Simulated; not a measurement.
# Offsets and T(E) for CdBr2/MgI2, part 3 of 3

Wanted: offsets, T(E) and decay with thickness for CdBr2/MgI2. The lead is CdBr2 1T layers and the layer set into it MgI2 1T layers, on a common net of side 4.16 Å (+4.0 % and +0.0 % against typed lattice constants near PBE's). Layer spacings come from each crystal relaxed along the normal on that net, and the joins take the mean spacing. The first steps treat the bulk crystals alone.

PBE+D3(BJ) DFT, plane waves, PAW files (the session's first sound run).

So far, slowest decay in the lead, at its filling level (Å⁻¹): step 6 (transmission through the layer, stack CdBr2 12 / MgI2 3 …) 0.201.

## 7. Transmission through the layer, stack CdBr2 12 / MgI2 6, barrier thickness 13.4 Å

Level of this step: PBE DFT, plane waves, PAW files; ballistic transmission by layer matching, the first crystal as both leads.

System of this step: CdBr2 (12) / MgI2 (6). The cell holds 18 atoms: 8 Br, 4 Cd, 4 I and 2 Mg. Its edges and angles: a = 4.160 Å, b = 4.160 Å, c = 37.794 Å, α = 90.0°, β = 90.0°, γ = 120.0°. Regions: 0: CdBr2, 12 atoms (8 Br and 4 Cd); 1: MgI2, 6 atoms (4 I and 2 Mg). The structure's axis is c.

A thicker layer on the same net, with the same lead.

Input file input.yaml:

```yaml
crystal:
  lattice:
    - [4.16, 0.0, 0.0]
    - [-2.08, 3.6026656797, 0.0]
    - [0.0, 0.0, 37.794450607]
  atoms:
    - { symbol: Br, position: [0.3333333333, 0.6666666667, 0.0] }
    - { symbol: Cd, position: [0.0, 0.0, 0.0395983967] }
    - { symbol: Br, position: [0.6666666667, 0.3333333333, 0.0791967934] }
    - { symbol: Br, position: [0.3333333333, 0.6666666667, 0.159974128] }
    - { symbol: Cd, position: [0.0, 0.0, 0.1995725246] }
    - { symbol: Br, position: [0.6666666667, 0.3333333333, 0.2391709213] }
    - { symbol: Br, position: [0.3333333333, 0.6666666667, 0.3199482559] }
    - { symbol: Cd, position: [0.0, 0.0, 0.3595466526] }
    - { symbol: Br, position: [0.6666666667, 0.3333333333, 0.3991450493] }
    - { symbol: Br, position: [0.3333333333, 0.6666666667, 0.4799223839] }
    - { symbol: Cd, position: [0.0, 0.0, 0.5195207806] }
    - { symbol: Br, position: [0.6666666667, 0.3333333333, 0.5591191773] }
    - { symbol: I, position: [0.3333333333, 0.6666666667, 0.645481285] }
    - { symbol: Mg, position: [0.0, 0.0, 0.6895337166] }
    - { symbol: I, position: [0.6666666667, 0.3333333333, 0.7335861482] }
    - { symbol: I, position: [0.3333333333, 0.6666666667, 0.8255330291] }
    - { symbol: Mg, position: [0.0, 0.0, 0.8695854607] }
    - { symbol: I, position: [0.6666666667, 0.3333333333, 0.9136378923] }
kpoints:
  mp_grid: { grid: [8, 8, 1] }
scf:
  occupations: { method: fixed }
  max_iter: 120
hamiltonian:
  xc: pbe
output:
  eigenvalues: true
  dos: { projected: true, e_range: [-5, 7], de: 0.05 }
  transmission:
    leads: [[4, 7]]
    kpoints: [[0.0, 0.0], [-0.0833, 0.0417]]
    e_range: [-1.5, 4.4]
    de: 0.07
  write_potential: true
  write_density: true
  volumetric_format: npy
  elf: true
checkpoint:
  write: b6.run
  compress: false
  write_wavefunctions: false
```

Command:

```
dft run input.yaml --threads 4 --pin off --max-ram 8192MiB --backend cpu --events-out ev --progress --plain --runs-dir out
```

Numbers of over 12 decimals in the logs are rounded to 6 here.

The log of the run:

```text
[...]
Crystal: 18 atoms, lattice volume = 566.429 Å³
Basis set: ecut = 420 eV, 10933 PW (Γ)
Bands: 135, of which v1, the nominal top of the filled ones, is band 112 counted from 1 (111 counted from 0)
Symmetry: 12 space group operations
[...]
k-points: 10 of 64
[...]
SCF iter   1: F=—  HF=-89199.237928 eV  |F-HF|=—  |Δ(HF+E_count)|=         —  Δρ=6.90e-4  dr2=1.18e-1  ethr=1.77e-3  ⟨swp⟩=5.8  Hψ=4330  notcnv=0  defer=204
[...]
SCF iter   8: F=-89199.207218 eV  HF=-89199.207218 eV  |F-HF|=3.96e-8  |Δ(HF+E_count)|=   2.15e-7  Δρ=2.60e-6  dr2=4.59e-8  ethr=4.46e-11  ⟨swp⟩=18.4  Hψ=8286  notcnv=0
SCF 1 converged in 8 iterations: F = -89199.207218 eV  dr2 = 4.59e-8
[...]
transmission: 13 of 122 steps passed
transmission: 25 of 122 steps passed
[...]
transmission: 122 of 122 steps passed
SCF converged after 8 iterations
Free energy (F): -89199.207218 eV
[...]
Internal energy: -89199.207218 eV  (E = F + TS)
E sigma→0 (E₀):  -89199.207218 eV
Fermi energy:    4.626769 eV
[...]
--- Band table (eV; the first three rows and the last of 10) ---
  k-point 0: bands = [... 108 lower, 4.5708, 4.5708, 4.6268, 4.6268, 6.5061, 6.8158, 7.1477, 7.4579, ... 19 higher]
  k-point 1: bands = [... 108 lower, 4.2615, 4.5213, 4.5385, 4.5982, 7.0263, 7.2068, 7.4185, 7.5989, ... 19 higher]
  k-point 2: bands = [... 108 lower, 4.1342, 4.3512, 4.4092, 4.4579, 7.5328, 7.6300, 7.7583, 7.8685, ... 19 higher]
  k-point 9: bands = [... 108 lower, 3.8276, 3.9012, 4.0590, 4.1428, 7.8745, 7.9632, 8.0754, 8.1777, ... 19 higher]
--- Transmission ---
  basis      : 127 plane waves across, 61 finite elements along
  points     : 2, as listed
[...]
channels       : 0.000000e0 a spin
[...]
slowest decay  : 0.1996 /Å at (0.0000, 0.0000)
  junction   : crystal 0 to crystal 0, 10.57 to 42.31 Å
    transmission   : 0.000000e0 a spin
[...]
```

The job ended after 27 s (4 threads of Arm Neoverse V2, shared host; peak memory 1.9 GiB; 98 s of CPU time).

Numbers from this step:

| Item | Value |
| --- | --- |
| free energy | -89199.2072 eV |
| Fermi energy | 4.627 eV |
| gap on the k-mesh | 1.879 eV |
| potential step in the lower lead | 10.6 meV |

One spin. Transmission, mean over the listed wavevectors against energy, zero at the highest filled level on the SCF mesh:

```csv
energy (eV),"transmission, mean over the listed wavevectors"
-1.5000,0.211
-1.2200,0.374
-1.0800,0.467
-1.0100,0.238
-0.7300,0.565
-0.5200,0
-0.2400,0
-0.0300,0
0.2500,0
0.5300,0
0.7400,0
1.0200,0
1.2300,0
1.5100,0
1.7200,0
2.0000,0.00274
2.2800,0.00544
2.4900,0.00565
2.7700,0.00351
2.9800,6.4e-5
3.2600,0
3.4700,0
3.7500,0
4.0300,0
4.2400,0
```

Projected DOS an atom over height of the atomic layer and energy from the Fermi level. Layers: Cd Br Br Cd Br Br Cd Br Br Cd Br I Mg I I Mg I Br; projections on atoms miss part of the total, and the computed bands can run out at the top of the range; a column is the mean of 2 neighbouring layers, the last of those left over.

Ten even steps from '_' (0.00 states/eV) to '@' (2.60 states/eV), each cell a mean:
```
__________________
__________________
__________________
__________________
____________::::__
____________....__
::::..::::________
::::..::::________
__________________
__________________
__________________
__________________
__________________
__________**++++**
++++@@++++%%----%%
----**----**----**
----##----++....++
::::++::::==::::==
::::--::::==----==
....::......____..
::::::::::..____..
__________________
```
Columns: height of the atomic layer (Å) from 2.24 to 36.2 (not evenly spaced); rows upwards: energy from the Fermi level (eV) from -4.97 to 6.92.

Electrostatic potential energy in the ca plane at fractional y = 0.000, with atoms of Cd and Mg within 0.2 Å of it. With pseudopotentials it is smooth inside the atoms' cores, unlike the true potential.

Ten even steps from '0' (-22 eV) to '9' (11 eV), each cell a mean:
```
68999999998410003799999999998500026899999999
89999999998731126899999999998742257899999999
89999999999876568999999999998876778999999999
99999999999988888999999999888888888888999999
88899999988999999889999998778899998878999999
88899999988899999888999998778899998778899999
88999999988999999889999998888899998888999999
89999999999887788999999999988888888889999999
89999999999753347899999999998765578899999999
78999999998520014899999999998620037899999999
68999999998400003799999999997400016899999999
```
Columns run along c (16.0 Å, from fractional 0.39 to 0.81 of the cell; values clipped at the 3rd and 97th percentile), rows up along a (4.2 Å). Atoms in or near the plane, at fractional coordinates: Cd at (0.52, 0.00), Mg at (0.69, 0.00).

Valence density in the ca plane at fractional y = 0.000, with atoms of Cd and Mg within 0.2 Å of it. It is the smooth field of the valence electrons, not physical close to the nuclei.

Ten steps, logarithmic in the rise over the least value, from '0' (0 e/Å³) to '9' (26 e/Å³), each cell a mean:
```
00000000002786100000000000001588300000000000
00000000000232000000000000000133100000000000
00000000000000000000000000000000000000000000
00000011110000011100000001111000011110000000
10000011110000111110000011111000011111000001
10000011111000111110000011111000011111000001
00000011110000111110000001111000011110000001
00000001110000011100000000110000001100000000
00000000000111000000000000000011000000000000
00000000001574100000000000000366200000000000
00000000003897200000000000001699500000000000
```
Columns run along c (16.0 Å, from fractional 0.58 to 1.00 of the cell), rows up along a (4.2 Å). Atoms in or near the plane, at fractional coordinates: Mg at (0.69, 0.00), Mg at (0.87, 0.00).

ELF in the ca plane at fractional y = 0.000, with atoms of Cd and Mg within 0.2 Å of it. It is the smooth field of the valence electrons, not physical close to the nuclei.

Ten even steps from '0' (0.00) to '9' (0.87), each cell a mean:
```
12478641000000000135885310000000001468742100
11245421110000001113553111000000111245421110
32112112332000133211221123310002332112212332
65211135665100367641111467630014675311125665
87410257886201578863103688751026887520147887
87410257887201588863103688851026887520147887
76310146776201477752112577740025776410136776
53111123553100245421111245420013553211113554
11233311111000012112332112100001111123321121
11366531000000000124664210000000001356641100
12589742000000000136996310000000001479852100
```
Columns run along c (16.0 Å, from fractional 0.00 to 0.42 of the cell), rows up along a (4.2 Å). Atoms in or near the plane, at fractional coordinates: Cd at (0.04, 0.00), Cd at (0.20, 0.00), Cd at (0.36, 0.00).

At the listed wavevectors the lead's channels close after -0.73 eV and open again at +1.79 eV (grid energies). At +1.99 eV, 0.2 eV over the upper of these grid energies, the mean transmission is 0.0026, and at -0.93 eV it is 0.43. In the worse lead the potential repeats within 11 meV, which the program lets pass.

## 8. Band offsets

This step: Band offsets by the line-up of averaged potentials, PBE DFT, plane waves, PAW files.

The middles of both crystals in the thickest stack are taken as bulk-like. The averaged potential there ties each bulk run's band edges to one scale.

Input file align.yaml:

```yaml
offset:
  left: { bulk: { run: CdBr2.run }, window: [6.62, 14.752], period: 6.0461 }
  right: { bulk: { run: MgI2.run }, window: [25.991, 32.796], period: 6.805 }
  interface: { run: b6.run, axis: 3 }
```

Command:

```
dft align-bands align.yaml -- --threads 4 --pin off
```

The log of the run:

```text
valence offset +0.833 eV, conduction offset +1.836 eV (right less left)
  left: levels by pbe on the potential of pbe; from 6.62 to 14.75 Å its average varies by 0.0002 eV and climbs by -0.0000; the bulk's density to 0.00 %
  right: levels by pbe on the potential of pbe; from 25.99 to 32.80 Å its average varies by 0.0035 eV and climbs by -0.0002; the bulk's density to 0.00 %
  line-up +1.5949 eV
```

Run time: 5.7 s. Hardware: 4 threads.

This step gave:

* valence-band offset: 0.8333 eV
* conduction-band offset: 1.836 eV
* line-up of the mean potentials: 1.595 eV
* climb of the potential across the left window: -2.29e-5 eV
* climb of the potential across the right window: -2.37e-4 eV

The valence offset is +0.83 eV. Inside the windows the averaged potential varies by 0.0035 eV at most, within the program's limit of 0.03 eV. By hand: the valence edge lies +0.399 eV from the mean potential in the first crystal and -0.363 eV in the second, and the means differ by +1.595 eV across the join, so the offset is (-0.363) − (+0.399) + (+1.595) = +0.833 eV.

## 9. The alignment as a diagram

This step: Band alignment, PBE DFT, plane waves, PAW files.

No new run: the edges on one scale.

Band alignment, in eV, zero at the valence edge of the left side:

```csv
,conduction bottom,valence top
CdBr2 (PBE),2.43,0.00
MgI2 (PBE),4.27,0.83
```

## 10. The same cell, other settings

This step: PBE DFT, plane waves, PAW files; ballistic transmission by layer matching, the first crystal as both leads; changed: kpoints.mp_grid.shift = [0.5, 0.5, 0.0], basis.xc_grid = 1.

System of this step: CdBr2 (12) / MgI2 (3). The cell holds 15 atoms: 8 Br, 4 Cd, 2 I and 1 Mg. Its edges and angles: a = 4.160 Å, b = 4.160 Å, c = 30.989 Å, α = 90.0°, β = 90.0°, γ = 120.0°. Regions: 0: CdBr2, 12 atoms (8 Br and 4 Cd); 1: MgI2, 3 atoms (2 I and 1 Mg). The structure's axis is c.

This run repeats an earlier one, its twin (the barrier run, CdBr2 12 / MgI2 3), with two settings changed (kpoints.mp_grid.shift, basis.xc_grid; files written aside). It is meant to test whether the SCF mesh is converged and whether the numerical route changes the result or only the time. Where the input is shown as a difference, that is against the step before, not the twin.

Input file input.yaml:

```yaml
crystal:
  lattice:
    - [4.16, 0.0, 0.0]
    - [-2.08, 3.6026656797, 0.0]
    - [0.0, 0.0, 30.9894938591]
  atoms:
    - { symbol: Br, position: [0.3333333333, 0.6666666667, 0.0] }
    - { symbol: Cd, position: [0.0, 0.0, 0.0482937751] }
    - { symbol: Br, position: [0.6666666667, 0.3333333333, 0.0965875502] }
    - { symbol: Br, position: [0.3333333333, 0.6666666667, 0.1951027114] }
    - { symbol: Cd, position: [0.0, 0.0, 0.2433964865] }
    - { symbol: Br, position: [0.6666666667, 0.3333333333, 0.2916902617] }
    - { symbol: Br, position: [0.3333333333, 0.6666666667, 0.3902054229] }
    - { symbol: Cd, position: [0.0, 0.0, 0.438499198] }
    - { symbol: Br, position: [0.6666666667, 0.3333333333, 0.4867929731] }
    - { symbol: Br, position: [0.3333333333, 0.6666666667, 0.5853081343] }
    - { symbol: Cd, position: [0.0, 0.0, 0.6336019094] }
    - { symbol: Br, position: [0.6666666667, 0.3333333333, 0.6818956845] }
    - { symbol: I, position: [0.3333333333, 0.6666666667, 0.7872219745] }
    - { symbol: Mg, position: [0.0, 0.0, 0.8409478423] }
    - { symbol: I, position: [0.6666666667, 0.3333333333, 0.8946737101] }
kpoints:
  mp_grid: { grid: [8, 8, 1], shift: [0.5, 0.5, 0.0] }
scf:
  occupations: { method: fixed }
  max_iter: 120
hamiltonian:
  xc: pbe
output:
  eigenvalues: true
  transmission:
    leads: [[4, 7]]
    kpoints: [[0.0, 0.0], [-0.0833, 0.0417]]
    e_range: [-1.5, 4.4]
    de: 0.07
  write_potential: true
  write_density: true
  volumetric_format: npy
basis:
  xc_grid: 1
```

Command:

```
dft run input.yaml --threads 4 --pin off --max-ram 8192MiB --backend cpu --events-out ev --progress --plain --runs-dir out
```

The log of the run:

```text
Warning: crystal.symmetry: narrowed to the stabiliser of the k-point mesh — unitary ops 12 → 4; excluded 8 operations that carry a point of the 8×8×1 mesh (shift [0.5, 0.5, 0]) off the mesh (the run samples exactly the mesh kpoints.mp_grid names, as under crystal.symmetry.detect: false, and its converged state has the mesh's symmetry, not the crystal's; ε∞, the Born charges and the force constants of a linear response (`dielectric:` by the response, `phonons.method: dfpt`) are averaged over those of the crystal's operations that the state keeps within a tolerance, where `mesh_tensors`, `unaveraged_element` or `gamma_mean_max_change_ev_ang2` stands beside them; [rest of the remark cut]
[...]
Crystal: 15 atoms, lattice volume = 464.442 Å³
Basis set: ecut = 420 eV, 8941 PW (Γ)
Bands: 108, of which v1, the nominal top of the filled ones, is band 90 counted from 1 (89 counted from 0)
Symmetry: 4 space group operations
k-points: 20 of 64
[...]
SCF iter   1: F=—  HF=-72246.451176 eV  |F-HF|=—  |Δ(HF+E_count)|=         —  Δρ=6.86e-4  dr2=6.08e-2  ethr=1.77e-3  ⟨swp⟩=5.8  Hψ=7018  notcnv=0  defer=316
[...]
SCF iter   8: F=-72246.432652 eV  HF=-72246.432652 eV  |F-HF|=4.19e-8  |Δ(HF+E_count)|=   2.03e-7  Δρ=2.04e-6  dr2=3.13e-8  ethr=5.56e-11  ⟨swp⟩=17.0  Hψ=11960  notcnv=0
SCF 1 converged in 8 iterations: F = -72246.432652 eV  dr2 = 3.13e-8
[...]
transmission: 12 of 106 steps passed
transmission: 22 of 106 steps passed
[...]
transmission: 106 of 106 steps passed
SCF converged after 8 iterations
Free energy (F): -72246.432652 eV
[...]
Internal energy: -72246.432652 eV  (E = F + TS)
E sigma→0 (E₀):  -72246.432652 eV
Fermi energy:    4.540799 eV
[...]
--- Band table (eV; the first three rows and the last of 20) ---
  k-point 0: bands = [... 86 lower, 4.0321, 4.2881, 4.3072, 4.4877, 6.8549, 7.0888, 7.2935, 7.5238, ... 14 higher]
  k-point 1: bands = [... 86 lower, 3.8018, 3.9274, 4.2417, 4.3439, 7.5158, 7.5803, 7.6582, 7.7345, ... 14 higher]
  k-point 2: bands = [... 86 lower, 3.6911, 3.7237, 4.0760, 4.1754, 7.4764, 7.5810, 7.7437, 7.8545, ... 14 higher]
  k-point 19: bands = [... 86 lower, 3.6270, 3.6816, 3.9191, 4.1402, 7.3749, 7.4531, 7.5477, 7.6347, ... 14 higher]
--- Transmission ---
  basis      : 127 plane waves across, 53 finite elements along
  points     : 2, as listed
[...]
channels       : 0.000000e0 a spin
[...]
slowest decay  : 0.1971 /Å at (0.0000, 0.0000)
  junction   : crystal 0 to crystal 0, 10.57 to 35.51 Å
    transmission   : 0.000000e0 a spin
[...]
```

The job ended after 30 s (4 threads; peak memory 1.6 GiB; 1.7 min of CPU time).

Numbers from this step:

```yaml
free_energy: -72246.4327 eV
fermi_energy: 4.541 eV
gap_on_the_k_mesh: 2.050 eV
potential_step_in_the_lower_lead: 10.3 meV
```

One spin. Table of transmission, mean over the listed wavevectors by energy, zero at the highest filled level on the SCF mesh:

```csv
energy (eV),"transmission, mean over the listed wavevectors"
-1.50,0.365
-1.43,0.716
-1.29,0.644
-1.08,0.591
-1.01,0.657
-0.87,0.417
-0.66,0.0534
-0.52,0
-0.31,0
-0.10,0
-0.03,0
0.11,0
0.32,0
0.53,0
0.74,0
0.95,0
1.16,0
1.37,0
1.51,0
1.72,0
1.93,0.0397
2.14,0.102
2.35,0.136
2.42,0.138
2.56,0.130
2.77,0.0883
2.98,0.00893
3.19,0
3.40,0
3.54,0
3.75,0
3.96,0
4.17,0
4.38,0
```

The mean transmission between -1.50 and +4.38 eV is 0.0906 against 0.0912 in the twin: no change within 1 %, at 1.5 times the CPU time.

## 11. A repeat with changed settings

This step: PBE DFT, plane waves, PAW files; ballistic transmission by layer matching, the first crystal as both leads; changed: output.transmission.e_range = [-0.5, 0.5], output.transmission.de = 0.1.

This run repeats an earlier one, its twin (the barrier run, CdBr2 12 / MgI2 3), with two settings changed (output.transmission.e_range, output.transmission.de; files written aside). It is meant to test what the energy window and step decide. Where the input is shown as a difference, that is against the step before, not the twin.

Changes to input.yaml since step 10:

```diff
@@ -22,3 +22,3 @@
 kpoints:
-  mp_grid: { grid: [8, 8, 1], shift: [0.5, 0.5, 0.0] }
+  mp_grid: { grid: [8, 8, 1] }
 scf:
@@ -33,4 +33,4 @@
     kpoints: [[0.0, 0.0], [-0.0833, 0.0417]]
-    e_range: [-1.5, 4.4]
-    de: 0.07
+    e_range: [-0.5, 0.5]
+    de: 0.1
   write_potential: true
@@ -38,3 +38 @@
   volumetric_format: npy
-basis:
-  xc_grid: 1
```

The log of the run:

```text
[...]
Crystal: 15 atoms, lattice volume = 464.442 Å³
Basis set: ecut = 420 eV, 8941 PW (Γ)
Bands: 108, of which v1, the nominal top of the filled ones, is band 90 counted from 1 (89 counted from 0)
Symmetry: 12 space group operations
[...]
k-points: 10 of 64
[...]
SCF iter   1: F=—  HF=-72246.450778 eV  |F-HF|=—  |Δ(HF+E_count)|=         —  Δρ=6.91e-4  dr2=6.10e-2  ethr=1.77e-3  ⟨swp⟩=5.8  Hψ=3485  notcnv=0  defer=156
[...]
SCF iter   8: F=-72246.432494 eV  HF=-72246.432494 eV  |F-HF|=4.27e-8  |Δ(HF+E_count)|=   1.82e-7  Δρ=2.09e-6  dr2=3.26e-8  ethr=5.56e-11  ⟨swp⟩=18.1  Hψ=6211  notcnv=0
SCF 1 converged in 8 iterations: F = -72246.432494 eV  dr2 = 3.26e-8
[...]
transmission: 10 of 94 steps passed
transmission: 19 of 94 steps passed
[...]
transmission: 94 of 94 steps passed
SCF converged after 8 iterations
Free energy (F): -72246.432494 eV
[...]
Internal energy: -72246.432494 eV  (E = F + TS)
E sigma→0 (E₀):  -72246.432494 eV
Fermi energy:    4.547004 eV
[...]
--- Band table (eV; the first three rows and the last of 10) ---
  k-point 0: bands = [... 86 lower, 4.2675, 4.2675, 4.5470, 4.5470, 6.4345, 6.7958, 7.0619, 7.4183, ... 14 higher]
  k-point 1: bands = [... 86 lower, 4.0896, 4.1246, 4.2878, 4.5090, 6.9655, 7.1650, 7.3520, 7.5487, ... 14 higher]
  k-point 2: bands = [... 86 lower, 3.7802, 3.8208, 4.2227, 4.3564, 7.4797, 7.5704, 7.7083, 7.8120, ... 14 higher]
  k-point 9: bands = [... 86 lower, 3.6735, 3.7227, 3.9111, 4.0097, 7.8161, 7.9172, 8.0133, 8.1260, ... 14 higher]
--- Transmission ---
  basis      : 127 plane waves across, 47 finite elements along
  points     : 2, as listed
[...]
channels       : 0.000000e0 a spin
    conductance    : none, crystal 0 has no channel at the energies, or these end too early or step too widely for 300 K: set another output.transmission.e_range or a lower de, or, where they end at an eighth of basis.ecutwfc, a higher one
    slowest decay  : 0.2107 /Å at (0.0000, 0.0000)
  junction   : crystal 0 to crystal 0, 10.57 to 35.51 Å
    transmission   : 0.000000e0 a spin
[...]
```

Elapsed: 10 s, on 4 threads; peak memory 1.4 GiB.

Numbers from this step:

```
free energy       : -72246.4325 eV
Fermi energy      : 4.547 eV
gap on the k-mesh : 1.888 eV
```

One spin. The transmission, mean over the listed wavevectors stays at 0 for energy from -0.5 to 0.5 eV.

## 12. What came out

```json
{
 "valence-band offset (barrier less lead)": "0.833 eV",
 "conduction-band offset (barrier less lead)": "1.84 eV"
}
```

On joins as laid the valence offset is +0.83 eV and the conduction offset +1.84 eV. The gaps are staggered (type II): the layer blocks electrons and collects holes. The offsets join the lowest edges, whatever their valley, so carriers of one wavevector can meet a higher barrier. A semilocal functional narrows gaps, and that error enters the offsets. The transmission is the mean over the listed wavevectors alone, without spin-orbit coupling.

[Logs are printed without paths, hosts, clocks, repeated set-up lines and the standing remarks that a program may print on its own settings, such as how far it seeks lower states.]

[Hosts, paths, dates, database ids (printed as entryN), source tags and the programs' standing remarks are cut or masked in the printed files.]
